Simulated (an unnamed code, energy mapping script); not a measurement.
# LiCoSe2 in the alpha-NaFeO2 structure: J from the energies of magnetic orders

How strongly do the moments of LiCoSe2 in the alpha-NaFeO2 structure couple under PBE+U (1.75 eV)? The plan is to run several orders and fit a Heisenberg model.

Calculated with the unnamed code; PBE with U = 1.75 eV on Co d, ortho-atomic projectors; plane waves, U on orthogonalised atomic orbitals unless named otherwise, collinear spin, no spin–orbit coupling.

Most raw output is cut from this account.

## 1. The starting structure

It takes space group R-3m (No. 166, trigonal). Conventional cell: a = 3.690 Å, b = 3.690 Å, c = 17.834 Å, α = 90.00°, β = 90.00°, γ = 120.00°. Li has 6 Se at 2.64 Å nearest. Nearest to Co lie 6 Se at 2.55 Å. Nearest to Se lie 3 Co at 2.55 Å and 3 Li at 2.64 Å. alpha-NaFeO2 prototype, lattice guessed from radii. Farther neighbours and most contacts between anions are not listed.

Structure file:

```cif
data_structure
_symmetry_space_group_name_H-M 'P 1'
_symmetry_Int_Tables_number 1
_cell_length_a 6.3149
_cell_length_b 6.3149
_cell_length_c 6.3149
_cell_angle_alpha 33.974
_cell_angle_beta 33.974
_cell_angle_gamma 33.974
_cell_volume 70.09
loop_
_atom_site_label
_atom_site_type_symbol
_atom_site_fract_x
_atom_site_fract_y
_atom_site_fract_z
_atom_site_occupancy
Li1 Li 0.00000 0.00000 0.00000 1
Co2 Co 0.50000 0.50000 0.50000 1
Se3 Se 0.24546 0.24546 0.24546 1
Se4 Se 0.75454 0.75454 0.75454 1
```

This cell was built for the study (alpha-NaFeO2 prototype, lattice guessed from radii), not taken from an experiment; the compound need not form in this structure.

The cell was relaxed beforehand in the unnamed code under PBEsol with U = 3.5 eV on Co d, ortho-atomic projectors, D3(BJ) dispersion, from parallel moments.

A Hubbard U penalises fractional filling of the shell. It raises the cost of virtual hops to the neighbours, so couplings that rest on such hops usually weaken.

## 2. A run to fix the orbital filling

A corrected shell can settle in several orbital fillings. One parallel run, with an occupation width a fifth wider than the orders use, therefore is to supply the occupation matrices. All orders start from them.

Contents of input.yaml:

```yaml
crystal:
  lattice:
    - [1.844920076, 1.065165103, 5.94475549]
    - [-1.844920076, 1.065165103, 5.94475549]
    - [0.0, -2.130330205, 5.94475549]
  atoms:
    - { symbol: Li, position: [0.0, 0.0, 0.0] }
    - { symbol: Co, position: [0.5, 0.5, 0.5], spin: 3.0 }
    - { symbol: Se, position: [0.24545844, 0.24545844, 0.24545844] }
    - { symbol: Se, position: [0.75454156, 0.75454156, 0.75454156] }
magnetization:
  spin_polarized: true
kpoints:
  mp_grid: { grid: [10, 10, 10] }
hamiltonian:
  xc: pbe
  hubbard:
    sites: [{ species: Co, l: d, u_eff: 1.75 }]
    projectors: ortho-atomic
scf:
  occupations: { method: fermi_dirac, width: 0.06 }
output:
  eigenvalues: true
```

Run with:

```console
dft run input.yaml --threads 4 --pin off --max-ram 8192MiB --backend cpu --events-out ev --progress --plain --runs-dir out
```

Run time: 4.6 min. Hardware: 4 threads of Arm Neoverse V2, shared host; peak memory 3 GiB; 18 min of CPU time.

This step gave:

```yaml
final_state: non-magnetic
electrons_in_the_corrected_shells: 7.830 e
largest_moment: 0 μB
```

## 3. Run 1 (parallel; cell A, 8 atoms)

The parallel order is the zero of energy for this cell and mesh.

Contents of input.yaml:

```yaml
crystal:
  lattice:
    - [3.689840152, 0.0, 0.0]
    - [-1.844920076, 1.065165103, 5.94475549]
    - [0.0, -6.390990616, 0.0]
  atoms:
    - { symbol: Li, position: [0.5, 0.0, 0.5] }
    - { symbol: Li, position: [0.0, 0.0, 0.0] }
    - { symbol: Co, position: [0.25, 0.5, 0.75], spin: 3.0 }
    - { symbol: Co, position: [0.75, 0.5, 0.25], spin: 3.0 }
    - { symbol: Se, position: [0.86818766, 0.73637532, 0.62272922] }
    - { symbol: Se, position: [0.36818766, 0.73637532, 0.12272922] }
    - { symbol: Se, position: [0.63181234, 0.26362468, 0.87727078] }
    - { symbol: Se, position: [0.13181234, 0.26362468, 0.37727078] }
magnetization:
  spin_polarized: true
kpoints:
  mp_grid: { grid: [9, 9, 5] }
hamiltonian:
  xc: pbe
  hubbard:
    sites:
      - { species: Co, l: d, u_eff: 1.75 }
      - { site: 2, l: d, u_eff: 1.75, starting_ns: [{ spin: up, occupation_matrix: co2_major }, { spin: down, occupation_matrix: co2_minor }] }
      - { site: 3, l: d, u_eff: 1.75, starting_ns: [{ spin: up, occupation_matrix: co2_major }, { spin: down, occupation_matrix: co2_minor }] }
    projectors: ortho-atomic
    occupation_matrices:
      co2_major:
        matrix:
          - [0.979, 0.0, 0.0, 0.0, 0.0]
          - [0.0, 0.646, 0.0, 0.0, 0.23]
          - [0.0, 0.0, 0.646, 0.23, 0.0]
          - [0.0, 0.0, 0.23, 0.822, 0.0]
          - [0.0, 0.23, 0.0, 0.0, 0.822]
      co2_minor:
        matrix:
          - [0.979, 0.0, 0.0, 0.0, 0.0]
          - [0.0, 0.646, 0.0, 0.0, 0.23]
          - [0.0, 0.0, 0.646, 0.23, 0.0]
          - [0.0, 0.0, 0.23, 0.822, 0.0]
          - [0.0, 0.23, 0.0, 0.0, 0.822]
scf:
  occupations: { method: fermi_dirac, width: 0.05 }
output:
  eigenvalues: true
```

The job ended after 71 s (4 threads; peak memory 1.8 GiB; 4.6 min of CPU time).

No atom keeps a moment above 0.05 μB.

The run ends non-magnetic, not as typed: a moment turned or collapsed in the SCF or in the program's search for a lower state.

## 4. Order 2: parallel, cell B of 8 atoms

A new cell needs its own zero of energy.

This run holds the same structure in another cell (α 99.7 → 109.7°, γ 107.0 → 90.0°).

input.yaml, the sections that differ from step 3:

```yaml
crystal:
  lattice:
    - [1.844920076, -3.195495308, 0.0]
    - [1.844920076, 1.065165103, 5.94475549]
    - [-5.534760228, -3.195495308, 0.0]
  atoms:
    - { symbol: Li, position: [0.5, 0.0, 0.5] }
    - { symbol: Li, position: [0.0, 0.0, 0.0] }
    - { symbol: Co, position: [0.5, 0.5, 0.0], spin: 3.0 }
    - { symbol: Co, position: [0.0, 0.5, 0.5], spin: 3.0 }
    - { symbol: Se, position: [0.5, 0.73637532, 0.74545844] }
    - { symbol: Se, position: [0.0, 0.73637532, 0.24545844] }
    - { symbol: Se, position: [0.5, 0.26362468, 0.25454156] }
    - { symbol: Se, position: [0.0, 0.26362468, 0.75454156] }
kpoints:
  mp_grid: { grid: [9, 6, 5] }
# magnetization, hamiltonian, scf, output: as in step 3
```

Elapsed: 65 s, on 4 threads; peak memory 1.4 GiB.

No atom keeps a moment above 0.05 μB.

The run ends non-magnetic, not as typed: a moment turned or collapsed in the SCF or in the program's search for a lower state.

## 5. Order 3: parallel, cell C of 8 atoms

The parallel order again, as the reference for this cell.

This run holds the same structure in another cell (b 6.315 → 3.690 Å, c 6.391 → 12.079 Å, α 109.7 → 81.2°, β 90.0 → 81.2°, γ 90.0 → 60.0°).

input.yaml, the sections that differ from step 4:

```yaml
crystal:
  lattice:
    - [1.844920076, -3.195495308, 0.0]
    - [3.689840152, 0.0, 0.0]
    - [1.844920076, -1.065165102, 11.88951098]
  atoms:
    - { symbol: Li, position: [0.0, 0.0, 0.0] }
    - { symbol: Li, position: [0.5, 0.5, 0.5] }
    - { symbol: Co, position: [0.75, 0.75, 0.75], spin: 3.0 }
    - { symbol: Co, position: [0.25, 0.25, 0.25], spin: 3.0 }
    - { symbol: Se, position: [0.87727078, 0.87727078, 0.36818766] }
    - { symbol: Se, position: [0.37727078, 0.37727078, 0.86818766] }
    - { symbol: Se, position: [0.62272922, 0.62272922, 0.13181234] }
    - { symbol: Se, position: [0.12272922, 0.12272922, 0.63181234] }
kpoints:
  mp_grid: { grid: [10, 10, 10] }
# magnetization, hamiltonian, scf, output: as in step 4
```

Wall time 70 s (4 threads); peak memory 1.8 GiB; 4.6 min of CPU time.

The run ends non-magnetic, not as typed: a moment turned or collapsed in the SCF or in the program's search for a lower state.

## 6. Order 4: parallel, cell D of 12 atoms

Contents of input.yaml:

```yaml
crystal:
  lattice:
    - [-3.689840152, 0.0, 0.0]
    - [-1.844920076, 1.065165103, 5.94475549]
    - [-1.844920076, 9.586485924, 0.0]
  atoms:
    - { symbol: Li, position: [0.0, 0.0, 0.0] }
    - { symbol: Li, position: [0.333333333, 0.0, 0.333333333] }
    - { symbol: Li, position: [0.666666667, 0.0, 0.666666667] }
    - { symbol: Co, position: [0.333333333, 0.5, 0.833333333], spin: 3.0 }
    - { symbol: Co, position: [0.666666667, 0.5, 0.166666667], spin: 3.0 }
    - { symbol: Co, position: [0.0, 0.5, 0.5], spin: 3.0 }
    - { symbol: Se, position: [0.67272208, 0.73637532, 0.91818052] }
    - { symbol: Se, position: [0.006055413, 0.73637532, 0.251513853] }
    - { symbol: Se, position: [0.339388747, 0.73637532, 0.584847187] }
    - { symbol: Se, position: [0.993944587, 0.26362468, 0.748486147] }
    - { symbol: Se, position: [0.32727792, 0.26362468, 0.08181948] }
    - { symbol: Se, position: [0.660611253, 0.26362468, 0.415152813] }
magnetization:
  spin_polarized: true
kpoints:
  mp_grid: { grid: [9, 9, 9] }
hamiltonian:
  xc: pbe
  hubbard:
    sites:
      - { species: Co, l: d, u_eff: 1.75 }
      - { site: 3, l: d, u_eff: 1.75, starting_ns: [{ spin: up, occupation_matrix: co2_major }, { spin: down, occupation_matrix: co2_minor }] }
      - { site: 4, l: d, u_eff: 1.75, starting_ns: [{ spin: up, occupation_matrix: co2_major }, { spin: down, occupation_matrix: co2_minor }] }
      - { site: 5, l: d, u_eff: 1.75, starting_ns: [{ spin: up, occupation_matrix: co2_major }, { spin: down, occupation_matrix: co2_minor }] }
    projectors: ortho-atomic
    occupation_matrices:
      co2_major:
        matrix:
          - [0.979, 0.0, 0.0, 0.0, 0.0]
          - [0.0, 0.646, 0.0, 0.0, 0.23]
          - [0.0, 0.0, 0.646, 0.23, 0.0]
          - [0.0, 0.0, 0.23, 0.822, 0.0]
          - [0.0, 0.23, 0.0, 0.0, 0.822]
      co2_minor:
        matrix:
          - [0.979, 0.0, 0.0, 0.0, 0.0]
          - [0.0, 0.646, 0.0, 0.0, 0.23]
          - [0.0, 0.0, 0.646, 0.23, 0.0]
          - [0.0, 0.0, 0.23, 0.822, 0.0]
          - [0.0, 0.23, 0.0, 0.0, 0.822]
scf:
  occupations: { method: fermi_dirac, width: 0.05 }
output:
  eigenvalues: true
```

Run time: 4.6 min. Hardware: 4 threads; peak memory 5.7 GiB; 18 min of CPU time.

The run ends non-magnetic, not as typed: a moment turned or collapsed in the SCF or in the program's search for a lower state.

## 7. Mapping onto a Heisenberg model

Each energy difference is a sum of couplings weighted by the pairs that the order reverses. A few near shells are fitted to the differences by least squares. Energies are those extrapolated to zero occupation width, not the free energies F.

Energies from the parallel order of the same cell:

```
                                         order  atoms  energy (meV a magnetic atom)  moments (μB)  moments kept as typed
parallel in cell A (typed; ended non-magnetic)      8                             -          0.00                     no
parallel in cell B (typed; ended non-magnetic)      8                             -          0.00                     no
parallel in cell C (typed; ended non-magnetic)      8                             -          0.00                     no
parallel in cell D (typed; ended non-magnetic)     12                             -          0.00                     no
```

No pair of orders in one cell converged with its signs kept, so no coupling can be fitted.

## 8. Summary of results

```
couplings : not obtained
```

**Reading.** Only parallel starts were run, since none kept its moments as typed; they end non-magnetic.

[Logs and program files are shortened in this print: banners, set-up blocks, solver, clock and traceback lines can be left out without a mark of their own.]

[Logs are printed without paths, hosts, clocks, repeated set-up lines and the standing remarks that a program may print on its own settings, such as how far it seeks lower states.]

[Hosts, paths, dates, database ids (printed as entryN), source tags and the programs' standing remarks are cut or masked in the printed files.]

[Where a cell is said to come from a database of computed structures, the database is the Materials Project.]
